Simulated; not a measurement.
# Simulated STM of Rh(100)-c(2x2)-Sb, hollow site, part 3 of 4

Wanted: filled- and empty-state images of Rh(100)-c(2x2)-Sb, hollow site.

Plane-wave DFT, PBE-D3(BJ), built-in PAW (the session's first sound run).

So far, work function, upper face (eV): step 2 (relaxation) 4.45.

**3. Images and spectra (continued)**

Level of this step: plane-wave DFT, PBE-D3(BJ), built-in PAW; Tersoff-Hamann images.

Band density in the ca plane at fractional y = 0.000, with atoms of Rh and Sb within 0.2 Å of it.

Values in Å⁻³, 6 rows by 16 columns, each cell a mean:
```
0.00 0.01 0.03 0.18 0.04 0.00 0.04 0.17 0.01 0.00 0.00 0.00 0.00 0.00 0.00 0.00
0.02 0.09 0.02 0.03 0.02 0.06 0.01 0.03 0.01 0.00 0.00 0.00 0.00 0.00 0.00 0.00
0.05 0.32 0.10 0.00 0.08 0.22 0.04 0.00 0.00 0.01 0.01 0.00 0.00 0.00 0.00 0.00
0.04 0.26 0.08 0.00 0.05 0.17 0.03 0.01 0.00 0.01 0.01 0.00 0.00 0.00 0.00 0.00
0.01 0.04 0.02 0.07 0.01 0.03 0.02 0.07 0.01 0.00 0.00 0.00 0.00 0.00 0.00 0.00
0.00 0.00 0.05 0.23 0.06 0.00 0.05 0.19 0.02 0.00 0.00 0.00 0.00 0.00 0.00 0.00
```
Columns run along c (16.0 Å, from fractional 0.29 to 0.93 of the cell), rows up along a (3.8 Å). Atoms in or near the plane, at fractional coordinates: Rh at (0.34, 0.50), Rh at (0.42, 0.00), Rh at (0.49, 0.50), Rh at (0.57, 0.00), Sb at (0.65, 0.50).

Band density in the ca plane at fractional y = 0.000, with atoms of Rh and Sb within 0.2 Å of it.

Ten steps, logarithmic in the rise over the least value, from '0' (0.0 Å⁻³) to '9' (1.3 Å⁻³), each cell a mean:
```
11121136788641111368864211000000000000000000
12333323676422322257753211111000000000000000
23467632344234654234432211221100000000000000
24689863111257876421122111232100000000000000
35899984100368988520011122232100000000000000
35789974101358887420111122232100000000000000
24578752222236775323322211222100000000000000
12345422465323442246643211221000000000000000
11222225687531111368864211110000000000000000
11111136898741001468865311000000000000000000
```
Columns run along c (16.0 Å, from fractional 0.29 to 0.93 of the cell), rows up along a (3.8 Å). Atoms in or near the plane, at fractional coordinates: Rh at (0.34, 0.50), Rh at (0.42, 0.00), Rh at (0.49, 0.50), Rh at (0.57, 0.00), Sb at (0.65, 0.50).

Band density in the ca plane at fractional y = 0.000, with atoms of Rh and Sb within 0.2 Å of it.

Ten steps, logarithmic in the rise over the least value, from '0' (0.0 Å⁻³) to '9' (2.4 Å⁻³), each cell a mean:
```
11222136788642112478875321110000000000000000
12333323676432332357764322211000000000000000
23466643344334654334433222332100000000000000
24689863212357876422222122333210000000000000
25799974201368988520112133233210000000000000
25799974211357887421122122233210000000000000
23578753232246775323332212332100000000000000
12445433465333443346653322221100000000000000
12222225687532212468865321111000000000000000
11221136898742112589986421100000000000000000
```
Columns run along c (16.0 Å, from fractional 0.29 to 0.93 of the cell), rows up along a (3.8 Å). Atoms in or near the plane, at fractional coordinates: Rh at (0.34, 0.50), Rh at (0.42, 0.00), Rh at (0.49, 0.50), Rh at (0.57, 0.00), Sb at (0.65, 0.50).

By hand: a state at energy E under a flat barrier decays with κ = 0.512 √(barrier in eV) Å⁻¹. For the window at +0.3 V the mean barrier is 4.44 − (+0.15) = 4.29 eV, so κ = 1.06 Å⁻¹ for states at the zone centre; the fit gives 1.12 Å⁻¹. It is larger, as for states with momentum along the surface, which decay faster.

Over the biases and setpoints the corrugation runs from 0.084 to 0.91 Å.

**4. Another functional: hamiltonian.xc = "r2scan"**

This step: plane-wave DFT, r2SCAN, built-in PAW; Tersoff-Hamann images, but for the change named below.

The geometry is kept and the functional is r2SCAN; other changes against the main runs: but for the change named below files, cutoff 420 → 500 and no dispersion term, which doesn't act on the electrons.

File input.yaml:

```yaml
crystal:
  lattice:
    - [3.8, 0.0, 0.0]
    - [0.0, 3.8, 0.0]
    - [0.0, 0.0, 24.8452142084]
  atoms:
    - { symbol: Rh, position: [0.0, 0.5, 0.3421182015] }
    - { symbol: Rh, position: [0.5, 0.0, 0.3421182015] }
    - { symbol: Rh, position: [0.0, 0.0, 0.4185916818] }
    - { symbol: Rh, position: [0.5, 0.5, 0.4185916818] }
    - { symbol: Rh, position: [0.0, 0.5, 0.4961884385] }
    - { symbol: Rh, position: [0.5, 0.0, 0.4937399463] }
    - { symbol: Rh, position: [0.0, 0.0, 0.5713246852] }
    - { symbol: Rh, position: [0.5, 0.5, 0.5713246852] }
    - { symbol: Sb, position: [0.5, 0.0, 0.6454737428] }
kpoints:
  mp_grid: { grid: [16, 16, 1] }
hamiltonian:
  xc: r2scan
scf:
  occupations: { method: fermi_dirac, width: 0.05 }
  convergence: { dr2_threshold: 1.0e-09 }
  n_extra_bands: 20
efield:
  axis: 3
  dipole_correction: true
  ramp_position: 0.97
  ramp_width: 0.06
output:
  band_densities: [{ e_range: [-1.0, 0] }, { e_range: [0, 1.0] }]
  write_potential: true
  write_density: true
  volumetric_format: npy
```

The run is started by

```sh
> dft run input.yaml --threads 4 --pin off --max-ram 6144MiB --backend cpu --events-out ev --progress --plain --runs-dir out
```

Numbers of over 12 decimals in the logs are rounded to 6 here.

Output:

```text
[...]
Crystal: 9 atoms, lattice volume = 358.765 Å³
Basis set: ecut = 500 eV, 9051 PW (Γ), exchange–correlation on 120×120×768 points (64 copies of the dense FFT grid, shifted against one another)
Bands: 96, of which v1, the nominal top of the filled ones, is band 76 counted from 1 (75 counted from 0)
Symmetry: 8 space group operations
[...]
k-points: 45 of 256
[...]
SCF iter   1: F=—  HF=-57819.106873 eV  |F-HF|=—  |Δ(HF+E_count)|=         —  Δρ=1.05e-2  dr2=1.91e0  dr2_τ=8.41e-2  ethr=1.77e-3  p=0.096 e·Å  D=4.83e-2 V/Å  ΔV_dip=-1.20 eV  dr2_dipole=4.79e-1  V_vac-E_F(+/−)=3.81/5.00 eV  ⟨swp⟩=8.2  Hψ=19306  notcnv=0  defer=166
[...]
SCF iter  16: F=-57819.124808 eV  HF=-57819.124808 eV  |F-HF|=6.26e-10  |Δ(HF+E_count)|=  7.28e-12  Δρ=2.46e-7  dr2=5.28e-10  dr2_τ=1.82e-11  ethr=1.00e-12  p=0.035 e·Å  D=1.75e-2 V/Å  ΔV_dip=-0.43 eV  dr2_dipole=1.73e-11  V_vac-E_F(+/−)=4.60/5.03 eV  ⟨swp⟩=5.6  Hψ=9830  notcnv=0
SCF 1 converged in 16 iterations: F = -57819.124808 eV  dr2 = 5.28e-10
[...]
SCF converged after 16 iterations
an eigenvalue changed by more than its tolerance at an iteration that met the thresholds in force, so the SCF went on 2 times, its first undamped step at iteration 12: the last check found none over its tolerance
Free energy (F): -57819.124808 eV
[...]
Internal energy: -57819.044654 eV  (E = F + TS)
E sigma→0 (E₀):  -57819.084731 eV
Entropy (-TS):   -0.080154 eV (-8.906 meV/atom)
Fermi energy:    4.634650 eV
Dipole field:    D = 0.017463 V/Å  (p = 0.034624 e·Å, saw-weighted, corrected)
Work function:   Φ+ = 4.5979 eV   Φ− = 5.0318 eV
[...]
--- Band table (eV; the first three rows and the last of 45) ---
  k-point 0: bands = [... 72 lower, 4.7360, 4.9063, 5.1051, 5.2449, 5.3380, 5.3380, 5.6786, 5.6795, ... 16 higher]
  k-point 1: bands = [... 72 lower, 4.7764, 4.8431, 5.1436, 5.1903, 5.3294, 5.3296, 5.5274, 5.6136, ... 16 higher]
  k-point 2: bands = [... 72 lower, 4.5860, 4.7902, 4.9617, 5.0957, 5.1061, 5.3291, 5.4353, 5.6449, ... 16 higher]
  k-point 44: bands = [... 72 lower, 4.2764, 4.2764, 4.9743, 4.9743, 4.9763, 4.9808, 5.1469, 5.1469, ... 16 higher]
--- Band densities, each state counted as filled ---
  window                                       electrons  max residual (eV)  cut levels
  e_range: [-1, 0]                             12.500000             5.1e-6           0
  e_range: [0, 1]                              10.859375             4.5e-4           0
```

Run time: 93 s. Hardware: 4 threads of Intel Xeon Platinum 8488C (Sapphire Rapids), shared host; peak memory 3 GiB; 6.1 min of CPU time.

This step gave:

```
energy at zero smearing        : -57819.0847 eV
work function, upper face      : 4.598 eV
work function, lower face      : 5.032 eV
dipole along the normal        : 0.03462 e·Å
decay constant at -1 V         : 1.236 Å⁻¹
decay constant at +1 V         : 1.134 Å⁻¹
step between the vacuum levels : -0.4339 eV
```

Tip height over the top atom over a1 and a2. Constant current at the density 1.516e-04 e/Å^3, sample bias -1 V.

Ten even steps from '_' (2.48 Å) to '@' (3.27 Å), each cell a mean:
```
++++++++****####%%%%@@@@@@@@@@@@@@@@@@@@@@%%%%####****++++++
==++++++****####%%%%%%@@@@@@@@@@@@@@@@@@%%%%%%####****++++++
====++++++**######%%%%@@@@@@@@@@@@@@@@@@%%%%######**++++++==
========++****######%%%%%%%%@@@@@@%%%%%%%%######****++======
----======++****######%%%%%%%%%%%%%%%%%%######****++======--
::------====++++****##########%%##########****++++====------
::::::----====++++******##############******++++====----::::
......::::----====++++******************++++====----::::....
____....::::----====++++++++++++++++++++++====----::::....__
______....::::----======++++++++++++++======----::::....____
________....::------======++++++++++======------::....______
________..::::----======++++++++++++++======----::::..______
______....::----======++++++++++++++++++======----::....____
......::::----====++++++**************++++++====----::::....
::::::::----==++++++******##########******++++++==----::::::
::::----====++++******##################******++++====----::
------====++++****######%%%%%%%%%%%%%%######****++++====----
========++++****####%%%%%%%%%%@@%%%%%%%%%%####****++++======
======++++****####%%%%%%@@@@@@@@@@@@@@%%%%%%####****++++====
==++++++****####%%%%%%@@@@@@@@@@@@@@@@@@%%%%%%####****++++++
++++++++****####%%%%@@@@@@@@@@@@@@@@@@@@@@%%%%####****++++++
++++++++****##%%%%%%@@@@@@@@@@@@@@@@@@@@@@%%%%%%##****++++++
```
Columns: a1 from 0 to 0.967; rows upwards: a2 from 0 to 0.967.

Tip height over the top atom over a1 and a2. Constant current at the density 1.867e-04 e/Å^3, sample bias +1 V.

Ten even steps from '0' (2.70 Å) to '9' (3.21 Å), each cell a mean:
```
445556678889999999998887665554
444556677889999999998877665544
444455667788999999988776655444
333445566778888888887766554433
333344556677788888777665544333
222334455666777777766655443322
112223344556666666665544332221
111122334455556665555443322111
000112233444555555544433221100
000011223334444444443332211000
000001122334444444443322110000
000011223334444444443332211000
000111223344455555444332211100
001112234445555555554443221110
111223344556666666665544332211
222233445566677777666554433222
233344556677778887777665544333
333445566778888888887766554433
444455667788899999888776655444
444556677889999999998877665544
444556678889999999998887665544
445556778889999999998887765554
```
Columns: a1 from 0 to 0.967; rows upwards: a2 from 0 to 0.967.

The work function comes to 4.60 eV, +0.16 eV from the first level.

**5. Another functional: hamiltonian.xc = "lda"**

This step: plane-wave DFT, LDA, built-in PAW; Tersoff-Hamann images, but for the change named below.

The geometry is kept and the functional is LDA; other changes against the main runs: but for the change named below files and no dispersion term, which doesn't act on the electrons.

input.yaml, as its differences from that of step 4:

```diff
@@ -18,3 +18,3 @@
 hamiltonian:
-  xc: r2scan
+  xc: lda
 scf:
```

Output:

```text
[...]
Crystal: 9 atoms, lattice volume = 358.765 Å³
Basis set: ecut = 420 eV, 6979 PW (Γ)
Bands: 96, of which v1, the nominal top of the filled ones, is band 76 counted from 1 (75 counted from 0)
Symmetry: 8 space group operations
[...]
k-points: 45 of 256
[...]
SCF iter   1: F=—  HF=-56562.222519 eV  |F-HF|=—  |Δ(HF+E_count)|=         —  Δρ=1.27e-2  dr2=3.37e0  ethr=1.77e-3  p=0.096 e·Å  D=4.83e-2 V/Å  ΔV_dip=-1.20 eV  dr2_dipole=7.78e-1  V_vac-E_F(+/−)=3.82/5.02 eV  ⟨swp⟩=8.6  Hψ=20984  notcnv=0  defer=164
[...]
SCF iter  11: F=-56562.033965 eV  HF=-56562.033965 eV  |F-HF|=3.11e-9  |Δ(HF+E_count)|=   9.48e-9  Δρ=3.70e-7  dr2=6.08e-10  ethr=1.00e-12  p=0.059 e·Å  D=2.98e-2 V/Å  ΔV_dip=-0.74 eV  dr2_dipole=3.14e-11  V_vac-E_F(+/−)=4.68/5.42 eV  ⟨swp⟩=13.8  Hψ=19121  notcnv=0
SCF 1 converged in 11 iterations: F = -56562.033965 eV  dr2 = 6.08e-10
[...]
SCF converged after 11 iterations
Free energy (F): -56562.033965 eV
[...]
Internal energy: -56561.947653 eV  (E = F + TS)
E sigma→0 (E₀):  -56561.990809 eV
Entropy (-TS):   -0.086311 eV (-9.590 meV/atom)
Fermi energy:    4.437394 eV
Dipole field:    D = 0.029751 V/Å  (p = 0.058986 e·Å, saw-weighted, corrected)
Work function:   Φ+ = 4.6803 eV   Φ− = 5.4195 eV
[...]
--- Band table (eV; the first three rows and the last of 45) ---
  k-point 0: bands = [... 72 lower, 4.5376, 4.7550, 4.8592, 5.0674, 5.0951, 5.0951, 5.4207, 5.4419, ... 16 higher]
  k-point 1: bands = [... 72 lower, 4.5834, 4.6759, 4.9223, 4.9729, 5.0746, 5.0866, 5.2779, 5.3671, ... 16 higher]
  k-point 2: bands = [... 72 lower, 4.4367, 4.6214, 4.7813, 4.8626, 4.9038, 5.0864, 5.1895, 5.3689, ... 16 higher]
  k-point 44: bands = [... 72 lower, 4.0827, 4.0827, 4.7074, 4.7074, 4.7624, 4.7748, 4.9170, 4.9170, ... 16 higher]
--- Band densities, each state counted as filled ---
  window                                       electrons  max residual (eV)  cut levels
  e_range: [-1, 0]                             12.796875             4.4e-6           0
  e_range: [0, 1]                              11.398438             4.8e-4           0
```

Run time: 41 s. Hardware: 4 threads; peak memory 2 GiB.

This step gave:

| Property | Result |
| --- | --- |
| energy at zero smearing | -56561.9908 eV |
| work function, upper face | 4.680 eV |
| work function, lower face | 5.419 eV |
| dipole along the normal | 0.05899 e·Å |
| decay constant at -1 V | 1.225 Å⁻¹ |
| decay constant at +1 V | 1.115 Å⁻¹ |
| step between the vacuum levels | -0.7392 eV |

Tip height over the top atom over a1 and a2. Constant current at the density 1.941e-04 e/Å^3, sample bias -1 V.

Values in Å, 12 rows by 16 columns, each cell a mean:
```
2.89 2.93 2.99 3.07 3.14 3.19 3.23 3.25 3.26 3.25 3.22 3.17 3.11 3.03 2.96 2.91
2.85 2.88 2.95 3.03 3.10 3.15 3.19 3.22 3.22 3.21 3.18 3.13 3.07 2.99 2.92 2.86
2.77 2.81 2.87 2.95 3.03 3.08 3.13 3.15 3.15 3.14 3.11 3.06 3.00 2.92 2.85 2.79
2.67 2.70 2.77 2.86 2.93 2.99 3.04 3.06 3.06 3.05 3.02 2.97 2.90 2.82 2.74 2.68
2.55 2.59 2.66 2.75 2.83 2.89 2.93 2.96 2.97 2.95 2.92 2.87 2.80 2.71 2.63 2.57
2.49 2.53 2.60 2.69 2.77 2.83 2.88 2.90 2.91 2.89 2.86 2.81 2.74 2.65 2.57 2.50
2.51 2.55 2.62 2.71 2.78 2.85 2.89 2.92 2.93 2.91 2.88 2.82 2.75 2.67 2.59 2.53
2.60 2.64 2.71 2.79 2.87 2.93 2.98 3.00 3.01 2.99 2.96 2.91 2.84 2.76 2.68 2.62
2.72 2.75 2.82 2.90 2.98 3.03 3.08 3.10 3.11 3.09 3.06 3.01 2.95 2.87 2.79 2.73
2.81 2.85 2.91 2.99 3.06 3.12 3.16 3.18 3.19 3.18 3.14 3.10 3.03 2.96 2.88 2.83
2.87 2.91 2.97 3.05 3.12 3.17 3.21 3.24 3.24 3.23 3.20 3.15 3.09 3.01 2.94 2.89
2.90 2.94 3.00 3.08 3.14 3.20 3.24 3.26 3.27 3.25 3.22 3.18 3.12 3.04 2.97 2.92
```
Columns: a1 from 0 to 0.963; rows upwards: a2 from 0 to 0.963.

Tip height over the top atom over a1 and a2. Constant current at the density 2.534e-04 e/Å^3, sample bias +1 V.

Ten even steps from '_' (2.73 Å) to '@' (3.20 Å):
```
====++++****####%%%%@@@@@@@@@@@@@@@@%%%%####****++++==
======++++**####%%%%@@@@@@@@@@@@@@@@%%%%####**++++====
======++++****##%%%%%%@@@@@@@@@@@@%%%%%%##****++++====
--======++++**####%%%%%%@@@@@@@@%%%%%%####**++++======
------====++****####%%%%%%%%%%%%%%%%####****++====----
--------==++++****######%%%%%%%%######****++++==------
::::::----==++++****################****++++==----::::
..::::::----==++++********####********++++==----::::::
......::::----====++++************++++====----::::....
__......::::----====++++++++++++++++====----::::......
______....::::----====++++++++++++====----::::....____
________....::------================------::....______
________....::::----================----::::....______
________....::::----================----::::....______
________....::------================------::....______
______....::::----====++++++++++++====----::::....____
__......::::----====++++++++++++++++====----::::......
......::::----====++++************++++====----::::....
..::::::----==++++********####********++++==----::::::
::::::----==++++****################****++++==----::::
--------==++++****######%%%%%%%%######****++++==------
------====++****####%%%%%%%%%%%%%%%%####****++====----
--======++++**####%%%%%%@@@@@@@@%%%%%%####**++++======
======++++****##%%%%%%@@@@@@@@@@@@%%%%%%##****++++====
======++++**####%%%%@@@@@@@@@@@@@@@@%%%%####**++++====
====++++****####%%%%@@@@@@@@@@@@@@@@%%%%####****++++==
====++++****####%%%%@@@@@@@@@@@@@@@@%%%%####****++++==
```
Columns: a1 from 0 to 0.963; rows upwards: a2 from 0 to 0.963.

The work function comes to 4.68 eV, +0.24 eV from the first level.

(Continued in part 4 of 4.)

[Logs are printed without paths, hosts, clocks, repeated set-up lines and the standing remarks that a program may print on its own settings, such as how far it seeks lower states.]

[Hosts, paths, dates, database ids (printed as entryN), source tags and the programs' standing remarks are cut or masked in the printed files.]
